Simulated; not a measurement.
## Simulated STM of Hf(0001)-(√3×√3)R30°-S, hcp site

What would an STM show on Hf(0001)-(√3×√3)R30°-S, hcp site at several biases?

Main program and level: unnamed code; plane-wave DFT, PBE-D3(BJ), built-in PAW, in the first sound run; inputs show where later runs differ.

Most raw output is cut from this account.

## Step 1: Starting point

The cell holds 13 atoms: 12 Hf and 1 S. Its edges and angles: a = 5.543 Å, b = 5.543 Å, c = 26.771 Å, α = 90.0°, β = 90.0°, γ = 60.0°. Vacuum lies along c.

## Step 2: Relaxation

The structure is relaxed first, because levels and dipoles at a surface follow the positions of the outer atoms.

Input file input.yaml:

```yaml
crystal:
  lattice:
    - [5.5425625842, 0.0, 0.0]
    - [2.7712812921, 4.8, 0.0]
    - [0.0, 0.0, 26.7708153469]
  atoms:
    - { symbol: Hf, position: [0.0, 0.33333333, 0.317509941] }
    - { symbol: Hf, position: [0.33333333, 0.66666667, 0.317509941] }
    - { symbol: Hf, position: [0.66666667, 0.0, 0.317509941] }
    - { symbol: Hf, position: [0.0, 0.0, 0.412060666] }
    - { symbol: Hf, position: [0.33333333, 0.33333333, 0.412060666] }
    - { symbol: Hf, position: [0.66666667, 0.66666667, 0.412060666] }
    - { symbol: Hf, position: [0.0, 0.33333333, 0.506611391] }
    - { symbol: Hf, position: [0.33333333, 0.66666667, 0.506611391] }
    - { symbol: Hf, position: [0.66666667, 0.0, 0.506611391] }
    - { symbol: Hf, position: [0.0, 0.0, 0.601162116] }
    - { symbol: Hf, position: [0.33333333, 0.33333333, 0.601162116] }
    - { symbol: Hf, position: [0.66666667, 0.66666667, 0.601162116] }
    - { symbol: S, position: [0.6666666667, 1.0, 0.682490059] }
kpoints:
  mp_grid: { grid: [6, 6, 1] }
hamiltonian:
  xc: pbe
  dispersion: d3bj
scf:
  occupations: { method: fermi_dirac, width: 0.1 }
  convergence: { dr2_threshold: 1.0e-08 }
efield:
  axis: 3
  dipole_correction: true
  ramp_position: 0.97
  ramp_width: 0.06
relax:
  f_tol: 0.015
  max_steps: 90
  constraints: [{ sites: [0, 1, 2, 3, 4, 5] }]
output:
  write_potential: true
  write_density: true
  volumetric_format: npy
```

On the command line:

```bash
$ dft run input.yaml --threads 4 --pin off --max-ram 6144MiB --backend cpu --events-out ev --progress --plain --runs-dir out
```

Run time: 2.6 min. Hardware: 4 threads of Arm Neoverse V2, shared host; peak memory 3 GiB; 10 min of CPU time.

The steps of the relaxation:

| step | energy less that of the first step (eV) | largest force component (eV/Å) |
| --- | --- | --- |
| 1 | 0.0000 | 3.0694 |
| 2 | -0.6550 | 1.6802 |
| 3 | -0.8359 | 0.2494 |
| 4 | -0.8547 | 0.0995 |
| 5 | -0.8584 | 0.0064 |

Forces are held to the 6 operations that the run works with; a distortion that breaks them can't arise in this run.

The atoms that moved most (Å):

| atom | dx | dy | dz | length |
| --- | --- | --- | --- | --- |
| S13 | 0.000 | 0.000 | -0.462 | 0.462 |
| Hf11 | 0.015 | -0.026 | -0.056 | 0.064 |
| Hf10 | -0.030 | 0.000 | -0.056 | 0.064 |
| Hf12 | 0.015 | 0.026 | -0.056 | 0.064 |
| Hf9 | 0.000 | 0.000 | 0.048 | 0.048 |
| Hf7 | 0.000 | 0.000 | 0.042 | 0.042 |
| Hf8 | 0.000 | 0.000 | 0.042 | 0.042 |

Numbers from this step:

| Quantity | Value |
| --- | --- |
| energy at zero smearing | -189559.9637 eV |
| work function, upper face | 4.535 eV |
| work function, lower face | 4.366 eV |
| dipole along the normal | -0.02480 e·Å |
| step between the vacuum levels | 0.1687 eV |

The relaxation took 5 steps and lowered the energy by 0.86 eV; the largest force on the free atoms ends at 0.0064 eV/Å.

The work function of the upper face is 4.54 eV.

## Step 3: Band densities for the images

This step: plane-wave DFT, PBE-D3(BJ), built-in PAW; Tersoff-Hamann images.

In the Tersoff-Hamann model the current follows the density of the states between the Fermi level and the bias, at the tip's place. That density is a faint tail, so the mesh is dense, empty bands are added and converged tightly, and narrow windows give the spectrum.

Input file input.yaml:

```yaml
crystal:
  lattice:
    - [5.5425625842, 0.0, 0.0]
    - [2.7712812921, 4.8, 0.0]
    - [0.0, 0.0, 26.7708153469]
  atoms:
    - { symbol: Hf, position: [0.0, 0.3333333333, 0.317509941] }
    - { symbol: Hf, position: [0.3333333333, 0.6666666667, 0.317509941] }
    - { symbol: Hf, position: [0.6666666667, 0.0, 0.317509941] }
    - { symbol: Hf, position: [-1.7e-09, 0.0, 0.412060666] }
    - { symbol: Hf, position: [0.333333335, 0.3333333317, 0.412060666] }
    - { symbol: Hf, position: [0.6666666667, 0.6666666683, 0.412060666] }
    - { symbol: Hf, position: [0.0, 0.3333333333, 0.5081987374] }
    - { symbol: Hf, position: [0.3333333333, 0.6666666667, 0.5081987374] }
    - { symbol: Hf, position: [0.6666666667, 0.0, 0.5083981051] }
    - { symbol: Hf, position: [-0.0054364879, 0.0, 0.5990572499] }
    - { symbol: Hf, position: [0.3387698212, 0.3278968454, 0.5990572499] }
    - { symbol: Hf, position: [0.6666666667, 0.6721031546, 0.5990572499] }
    - { symbol: S, position: [0.6666666667, 1.0, 0.6652411295] }
kpoints:
  mp_grid: { grid: [12, 12, 1] }
hamiltonian:
  xc: pbe
  dispersion: d3bj
scf:
  occupations: { method: fermi_dirac, width: 0.05 }
  convergence: { dr2_threshold: 1.0e-09 }
  n_extra_bands: 26
efield:
  axis: 3
  dipole_correction: true
  ramp_position: 0.97
  ramp_width: 0.06
output:
  band_densities:
    - { e_range: [-0.05, 0] }
    - { e_range: [-0.4, 0] }
    - { e_range: [-1.2, 0] }
    - { e_range: [0, 0.05] }
    - { e_range: [0, 0.4] }
    - { e_range: [0, 1.2] }
    - { e_range: [-2.0, -1.8] }
    - { e_range: [-1.8, -1.6] }
    - { e_range: [-1.6, -1.4] }
    - { e_range: [-1.4, -1.2] }
    - { e_range: [-1.2, -1.0] }
    - { e_range: [-1.0, -0.8] }
    - { e_range: [-0.8, -0.6] }
    - { e_range: [-0.6, -0.4] }
    - { e_range: [-0.4, -0.2] }
    - { e_range: [-0.2, 0.0] }
    - { e_range: [0.0, 0.2] }
    - { e_range: [0.2, 0.4] }
    - { e_range: [0.4, 0.6] }
    - { e_range: [0.6, 0.8] }
    - { e_range: [0.8, 1.0] }
    - { e_range: [1.0, 1.2] }
    - { e_range: [1.2, 1.4] }
    - { e_range: [1.4, 1.6] }
    - { e_range: [1.6, 1.8] }
    - { e_range: [1.8, 2.0] }
  band_residual_tolerance: 0.0001
  dos: { projected: true, e_range: [-5, 4] }
  write_potential: true
  write_density: true
  volumetric_format: npy
```

Run time: 3.7 min. Hardware: 4 threads; peak memory 4.5 GiB; 15 min of CPU time.

Numbers from this step:

| Quantity | Value |
| --- | --- |
| energy at zero smearing | -189559.9464 eV |
| work function, upper face | 4.493 eV |
| work function, lower face | 4.388 eV |
| dipole along the normal | -0.01533 e·Å |
| decay constant at -0.05 V | 1.223 Å⁻¹ |
| decay constant at -0.4 V | 1.242 Å⁻¹ |
| decay constant at -1.2 V | 1.306 Å⁻¹ |
| decay constant at +0.05 V | 1.204 Å⁻¹ |
| decay constant at +0.4 V | 1.210 Å⁻¹ |
| decay constant at +1.2 V | 1.160 Å⁻¹ |
| step between the vacuum levels | 0.1043 eV |

Tip height over the top atom over a1 and a2. Constant current at the density 3.571e-07 e/Å^3, sample bias -0.05 V.

Values in Å, 12 rows by 16 columns, each cell a mean:
```
3.04 2.86 2.65 2.42 2.32 2.56 2.86 3.08 3.25 3.35 3.40 3.43 3.41 3.37 3.29 3.19
3.04 2.88 2.69 2.48 2.30 2.38 2.64 2.90 3.12 3.24 3.32 3.36 3.37 3.33 3.27 3.19
2.98 2.83 2.65 2.46 2.29 2.27 2.43 2.68 2.93 3.09 3.19 3.25 3.27 3.25 3.20 3.12
2.82 2.66 2.49 2.35 2.25 2.22 2.26 2.40 2.65 2.83 2.97 3.06 3.10 3.10 3.05 2.97
2.61 2.45 2.33 2.30 2.29 2.28 2.26 2.27 2.39 2.55 2.70 2.82 2.89 2.89 2.85 2.77
2.40 2.31 2.32 2.39 2.47 2.49 2.47 2.40 2.33 2.32 2.41 2.52 2.61 2.63 2.61 2.54
2.27 2.29 2.41 2.56 2.71 2.78 2.80 2.78 2.68 2.55 2.41 2.33 2.33 2.34 2.34 2.31
2.22 2.28 2.44 2.64 2.83 2.94 3.01 3.03 3.00 2.92 2.81 2.67 2.49 2.37 2.29 2.24
2.26 2.26 2.39 2.63 2.88 3.03 3.13 3.19 3.20 3.18 3.12 3.02 2.87 2.71 2.54 2.38
2.49 2.33 2.31 2.51 2.82 3.03 3.17 3.27 3.33 3.34 3.32 3.26 3.17 3.05 2.90 2.72
2.74 2.53 2.35 2.36 2.68 2.94 3.14 3.27 3.36 3.40 3.41 3.38 3.32 3.23 3.11 2.96
2.93 2.73 2.50 2.32 2.47 2.79 3.04 3.21 3.34 3.41 3.44 3.43 3.40 3.33 3.24 3.12
```
Columns: a1 from 0 to 0.95; rows upwards: a2 from 0 to 0.95.

Tip height over the top atom over a1 and a2. Constant current at the density 8.911e-09 e/Å^3, sample bias -0.05 V.

Ten even steps from '0' (4.14 Å) to '9' (4.81 Å):
```
54321234578899999887
65321123567899999887
65321112456788999887
65321001245678888877
54321000134567777776
54321000013456666666
43321000011334555555
33221000001123444444
22211111111112233333
11112222221111222222
11112233333222111111
00112344444433221000
00113345555554332100
00013456666666543210
00013456777777654321
10012456788888776532
21112456788999887653
32112356789999988765
43212345788999998875
54221235678999999876
```
Columns: a1 from 0 to 0.95; rows upwards: a2 from 0 to 0.95.

Tip height over the top atom over a1 and a2. Constant current at the density 8.200e-08 e/Å^3, sample bias -0.4 V.

Values in Å, 12 rows by 16 columns, each cell a mean:
```
4.50 4.48 4.46 4.44 4.43 4.44 4.47 4.51 4.57 4.61 4.64 4.65 4.64 4.62 4.58 4.55
4.50 4.48 4.46 4.45 4.44 4.44 4.45 4.48 4.52 4.56 4.60 4.62 4.62 4.60 4.58 4.54
4.49 4.47 4.45 4.45 4.44 4.44 4.45 4.46 4.48 4.52 4.54 4.57 4.57 4.57 4.55 4.52
4.46 4.45 4.44 4.44 4.44 4.45 4.45 4.45 4.46 4.47 4.49 4.51 4.52 4.51 4.50 4.48
4.44 4.44 4.43 4.44 4.44 4.45 4.45 4.44 4.45 4.45 4.46 4.47 4.48 4.48 4.47 4.46
4.44 4.43 4.44 4.44 4.45 4.45 4.45 4.44 4.44 4.44 4.44 4.45 4.45 4.46 4.45 4.45
4.44 4.44 4.44 4.45 4.46 4.47 4.47 4.47 4.45 4.44 4.43 4.43 4.44 4.44 4.45 4.45
4.45 4.45 4.45 4.46 4.47 4.49 4.50 4.50 4.49 4.48 4.46 4.45 4.44 4.44 4.44 4.44
4.45 4.44 4.45 4.46 4.48 4.50 4.53 4.54 4.55 4.54 4.52 4.50 4.47 4.46 4.45 4.45
4.45 4.44 4.44 4.45 4.47 4.50 4.54 4.57 4.60 4.60 4.59 4.57 4.54 4.50 4.48 4.46
4.47 4.45 4.44 4.44 4.45 4.48 4.53 4.57 4.62 4.64 4.64 4.63 4.60 4.56 4.52 4.49
4.49 4.46 4.45 4.43 4.44 4.46 4.50 4.55 4.61 4.64 4.66 4.66 4.64 4.60 4.56 4.52
```
Columns: a1 from 0 to 0.95; rows upwards: a2 from 0 to 0.95.

Tip height over the top atom over a1 and a2. Constant current at the density 2.767e-07 e/Å^3, sample bias -1.2 V.

Values in Å, 12 rows by 16 columns, each cell a mean:
```
4.51 4.40 4.31 4.25 4.27 4.36 4.47 4.58 4.69 4.76 4.80 4.82 4.81 4.77 4.71 4.62
4.53 4.43 4.33 4.26 4.23 4.28 4.36 4.47 4.59 4.67 4.73 4.76 4.77 4.75 4.70 4.63
4.52 4.43 4.34 4.26 4.21 4.22 4.27 4.35 4.46 4.55 4.62 4.67 4.69 4.68 4.65 4.60
4.45 4.39 4.31 4.25 4.20 4.19 4.20 4.24 4.32 4.39 4.46 4.52 4.56 4.57 4.55 4.52
4.37 4.33 4.28 4.25 4.22 4.21 4.20 4.21 4.24 4.28 4.33 4.38 4.42 4.44 4.44 4.42
4.29 4.27 4.26 4.25 4.26 4.26 4.26 4.26 4.25 4.25 4.26 4.27 4.29 4.31 4.31 4.31
4.22 4.23 4.25 4.28 4.32 4.36 4.38 4.39 4.38 4.35 4.31 4.28 4.25 4.23 4.22 4.22
4.19 4.21 4.25 4.31 4.38 4.44 4.49 4.52 4.52 4.49 4.45 4.40 4.33 4.27 4.23 4.20
4.20 4.21 4.25 4.32 4.42 4.50 4.57 4.62 4.64 4.63 4.60 4.55 4.47 4.39 4.31 4.24
4.26 4.23 4.24 4.31 4.42 4.53 4.61 4.68 4.73 4.74 4.73 4.70 4.63 4.55 4.45 4.35
4.35 4.27 4.25 4.28 4.39 4.50 4.61 4.69 4.76 4.79 4.80 4.78 4.73 4.66 4.57 4.47
4.44 4.34 4.27 4.26 4.34 4.45 4.56 4.66 4.75 4.80 4.83 4.83 4.79 4.74 4.66 4.56
```
Columns: a1 from 0 to 0.95; rows upwards: a2 from 0 to 0.95.

Density over a1 and a2. Constant height 4.5 Å over the top atom, sample bias -0.05 V.

Values in units of 1e-8 e/Å³, 12 rows by 16 columns, each cell a mean:
```
1.0 0.8 0.6 0.5 0.6 0.7 0.9 1.1 1.4 1.7 1.9 1.9 1.9 1.7 1.5 1.2
1.0 0.8 0.6 0.5 0.5 0.6 0.7 0.9 1.1 1.4 1.6 1.7 1.7 1.6 1.5 1.3
0.9 0.8 0.6 0.5 0.5 0.5 0.5 0.7 0.9 1.0 1.2 1.4 1.4 1.4 1.3 1.2
0.8 0.7 0.6 0.5 0.5 0.4 0.5 0.5 0.6 0.7 0.9 1.0 1.1 1.1 1.0 1.0
0.7 0.6 0.6 0.5 0.5 0.5 0.5 0.5 0.5 0.6 0.7 0.7 0.8 0.8 0.8 0.8
0.6 0.6 0.5 0.5 0.5 0.5 0.5 0.5 0.5 0.5 0.5 0.6 0.6 0.6 0.6 0.6
0.5 0.5 0.5 0.6 0.6 0.7 0.7 0.7 0.7 0.7 0.6 0.6 0.5 0.5 0.5 0.5
0.4 0.5 0.5 0.6 0.7 0.8 0.9 1.0 1.0 0.9 0.8 0.7 0.6 0.5 0.5 0.4
0.4 0.5 0.5 0.6 0.8 0.9 1.1 1.2 1.3 1.2 1.2 1.0 0.9 0.7 0.6 0.5
0.5 0.5 0.5 0.6 0.8 1.0 1.2 1.4 1.6 1.6 1.6 1.5 1.2 1.0 0.8 0.7
0.7 0.6 0.5 0.6 0.7 0.9 1.2 1.4 1.7 1.8 1.9 1.8 1.6 1.3 1.1 0.9
0.8 0.7 0.6 0.5 0.6 0.8 1.1 1.3 1.7 1.9 2.0 2.0 1.8 1.6 1.4 1.1
```
Columns: a1 from 0 to 0.95; rows upwards: a2 from 0 to 0.95.

Table of local density of states 4 A over the top atom by energy, zero at the Fermi level; values in e/(Å³ eV):

| energy (eV) | mean over the cell | over S (atom 13) | over Hf (atom 10) |
| --- | --- | --- | --- |
| -1.90 | 1.1e-6 | 4.0e-6 | 9.7e-7 |
| -1.70 | 7.9e-7 | 2.7e-6 | 7.0e-7 |
| -1.50 | 1.3e-6 | 4.0e-6 | 1.1e-6 |
| -1.30 | 8.7e-7 | 3.0e-6 | 7.6e-7 |
| -1.10 | 8.7e-7 | 2.8e-6 | 7.6e-7 |
| -0.90 | 8.0e-7 | 2.8e-6 | 6.8e-7 |
| -0.70 | 1.3e-6 | 4.9e-6 | 1.1e-6 |
| -0.50 | 6.9e-7 | 1.8e-6 | 6.4e-7 |
| -0.30 | 4.7e-7 | 1.0e-6 | 4.3e-7 |
| -0.10 | 9.4e-7 | 1.5e-6 | 9.5e-7 |
| -0.03 | 6.0e-7 | 1.5e-6 | 6.0e-7 |
| 0.03 | 3.1e-6 | 4.4e-6 | 3.3e-6 |
| 0.10 | 3.7e-6 | 3.4e-6 | 4.1e-6 |
| 0.30 | 2.9e-6 | 3.0e-6 | 3.1e-6 |
| 0.50 | 2.7e-6 | 3.0e-6 | 2.7e-6 |
| 0.70 | 2.3e-6 | 2.9e-6 | 2.2e-6 |
| 0.90 | 6.6e-6 | 5.5e-6 | 6.9e-6 |
| 1.10 | 5.5e-6 | 3.0e-6 | 5.7e-6 |
| 1.30 | 5.3e-6 | 3.1e-6 | 5.5e-6 |
| 1.50 | 3.2e-6 | 3.6e-6 | 3.2e-6 |
| 1.70 | 5.1e-6 | 6.4e-6 | 4.9e-6 |
| 1.90 | 4.2e-6 | 7.6e-6 | 4.1e-6 |

States from -0.4 to 0 eV. Planar mean of the window's density against height over the top atom:

| height over the top atom (Å) | planar mean of the window's density (e/Å³) |
| --- | --- |
| 1.50 | 1.8e-4 |
| 1.75 | 9.3e-5 |
| 2.00 | 4.8e-5 |
| 2.25 | 2.4e-5 |
| 2.50 | 1.3e-5 |
| 2.75 | 6.6e-6 |
| 3.00 | 3.5e-6 |
| 3.25 | 1.8e-6 |
| 3.50 | 9.8e-7 |
| 3.75 | 5.2e-7 |
| 4.00 | 2.8e-7 |
| 4.25 | 1.5e-7 |
| 4.50 | 8.2e-8 |
| 4.75 | 4.5e-8 |
| 5.00 | 2.4e-8 |
| 5.25 | 1.3e-8 |
| 5.50 | 7.3e-9 |
| 5.75 | 4.0e-9 |
| 6.00 | 2.2e-9 |
| 6.25 | 1.2e-9 |
| 6.50 | 6.3e-10 |
| 6.75 | 3.5e-10 |
| 7.00 | 2.2e-10 |

Projected DOS per atom over height of the atomic layer and energy from the Fermi level. Layers: Hf3 Hf3 Hf3 Hf3 S from below.

Ten even steps from '0' (0.08 states/eV) to '9' (4.35 states/eV), each cell a mean:
```
32120
21010
11010
33220
12320
33430
32230
42230
42230
31110
22220
33320
21210
01110
11211
11111
11112
01101
00002
00019
00013
00001
```
Columns: height of the atomic layer (Å) from 8.5 to 17.8 (not evenly spaced); rows upwards: energy from the Fermi level (eV) from -4.97 to 3.15.

Band density in the ca plane at fractional y = 0.000, with atoms of Hf and S within 0.2 Å of it.

Ten steps, logarithmic in the rise over the least value, from '0' (0.00 × 1e-3 Å⁻³) to '9' (6.50 × 1e-3 Å⁻³), each cell a mean:
```
65567877776654334567787654321000000000000000
66667768987654345789766666532100000000000000
77776468988666555788735677642100000000000000
98765468998677775677633577753100000000000000
87765468998677985677641334653100000000000000
88765468998677885677641345653100000000000000
98765468887666665677652356642100000000000000
77665456776555555667764234431000000000000000
66655445555555554456765421110000000000000000
66554333333455544345776531000000000000000000
65544433333455544335776532000000000000000000
65555544444455444435787542000000000000000000
65567865655554444545897532000000000000000000
65568977766554335676897421000000000000000000
65557877666654334677876432110000000000000000
```
Columns run along c (16.0 Å, from fractional 0.33 to 0.93 of the cell), rows up along a (5.5 Å). Atoms in or near the plane, at fractional coordinates: Hf at (0.41, 0.00), Hf at (0.51, 0.67), Hf at (0.60, 0.99), S at (0.67, 0.67).

Band density in the ca plane at fractional y = 0.000, with atoms of Hf and S within 0.2 Å of it.

Ten steps, logarithmic in the rise over the least value, from '0' (0.000 Å⁻³) to '9' (0.058 Å⁻³), each cell a mean:
```
88788888877766556777887654321000000000000000
88776788777776556788777665431000000000000000
98765677777777666677655677642100000000000000
98765567777777775666544677653100000000000000
98765567777677885566532434653100000000000000
98765567777677885566532445653100000000000000
97655567776667775566543455542100000000000000
76655666666666655566654333321000000000000000
76555666555555555556665421110000000000000000
66555665555555555556666532100000000000000000
76666665555556555556676543100000000000000000
76666666566666655556777653210000000000000000
87777876666666556666787653210000000000000000
88778887777766556677887653210000000000000000
88888888887766556778877643210000000000000000
```
Columns run along c (16.0 Å, from fractional 0.33 to 0.93 of the cell), rows up along a (5.5 Å). Atoms in or near the plane, at fractional coordinates: Hf at (0.41, 0.00), Hf at (0.51, 0.67), Hf at (0.60, 0.99), S at (0.67, 0.67).

Band density in the ca plane at fractional y = 0.000, with atoms of Hf and S within 0.2 Å of it.

Ten steps, logarithmic in the rise over the least value, from '0' (0.00 Å⁻³) to '9' (0.16 Å⁻³), each cell a mean:
```
88889988888888888888898653211000000000000000
88888888888888888889877655432100000000000000
98888888877788887888755676643100000000000000
99888888887888887888744677764210000000000000
89988888888888988888644545774210000000000000
99888888887899987888644555764210000000000000
88888888877799977777654566653210000000000000
77777777777777766677654444432100000000000000
66666666677666666666665432211000000000000000
66666656666666666566666532100000000000000000
66666666667666666666776542100000000000000000
76666776677777776666777643100000000000000000
77777898777777877767887643210000000000000000
88888999888888888878998653210000000000000000
88889999988888888888998753210000000000000000
```
Columns run along c (16.0 Å, from fractional 0.33 to 0.93 of the cell), rows up along a (5.5 Å). Atoms in or near the plane, at fractional coordinates: Hf at (0.41, 0.00), Hf at (0.51, 0.67), Hf at (0.60, 0.99), S at (0.67, 0.67).

By hand: a state at energy E under a flat barrier decays with κ = 0.512 √(barrier in eV) Å⁻¹. For the window at +0.05 V the mean barrier is 4.49 − (+0.03) = 4.47 eV, so κ = 1.08 Å⁻¹ for states at the zone centre; the fit gives 1.20 Å⁻¹. It is larger, as for states with momentum along the surface, which decay faster.

Over the biases and setpoints the corrugation runs from 0.068 to 1.2 Å.

## Step 4: Another functional: hamiltonian.xc = "lda"

This step: plane-wave DFT, LDA, built-in PAW; Tersoff-Hamann images, but for the change named below.

The geometry is kept and the functional is LDA; other changes against the main runs: but for the change named below files and no dispersion term, which doesn't act on the electrons.

input.yaml, the sections that differ from step 3:

```yaml
hamiltonian:
  xc: lda
output:
  band_densities: [{ e_range: [-0.4, 0] }, { e_range: [0, 0.4] }]
  write_potential: true
  write_density: true
  volumetric_format: npy
# crystal, kpoints, scf, efield: as in step 3
```

The job ended after 1.9 min (4 threads; peak memory 4.2 GiB).

Numbers from this step:

- energy at zero smearing: -186587.8922 eV
- work function, upper face: 4.762 eV
- work function, lower face: 4.566 eV
- dipole along the normal: -0.02880 e·Å
- decay constant at -0.4 V: 1.280 Å⁻¹
- decay constant at +0.4 V: 1.245 Å⁻¹
- step between the vacuum levels: 0.1959 eV

Tip height over the top atom over a1 and a2. Constant current at the density 3.293e-06 e/Å^3, sample bias -0.4 V.

Ten even steps from '0' (2.80 Å) to '9' (3.32 Å):
```
32211000146799998764
32211100124688998764
32211110123567888764
22111111112456777653
11111111112245555542
00011122111223444321
00001122211122333211
00001112111112222210
00001111111111122111
10011111111001111111
11111122111000011111
11111222221000001112
22111223332110000112
22111223444321000111
11111224555554211111
11111124567776532211
11110123567888764322
21110012468899876432
22110001467999987643
32110000257899998754
```
Columns: a1 from 0 to 0.95; rows upwards: a2 from 0 to 0.95.

Tip height over the top atom over a1 and a2. Constant current at the density 1.383e-05 e/Å^3, sample bias +0.4 V.

Ten even steps from '0' (2.86 Å) to '9' (3.08 Å):
```
88765310025799999888
77766432124689988777
66776543335689987655
34566665555788876433
13456666666788876421
01346676666788876420
00235667666778876520
11235666666677777542
32345666665556777654
44445666654444566665
65556777654323456666
66667777754211235666
76667788765200023566
76666788876420013466
66666678887642113456
66655557888764333456
76543335689987655667
76643212468998877777
87653100257999998888
87754200136899999888
```
Columns: a1 from 0 to 0.95; rows upwards: a2 from 0 to 0.95.

The work function comes to 4.76 eV, +0.27 eV from the first level.

(Continued in part 2 of 2.)

[Logs are printed without paths, hosts, clocks, repeated set-up lines and the standing remarks that a program may print on its own settings, such as how far it seeks lower states.]

[Hosts, paths, dates, database ids (printed as entryN), source tags and the programs' standing remarks are cut or masked in the printed files.]
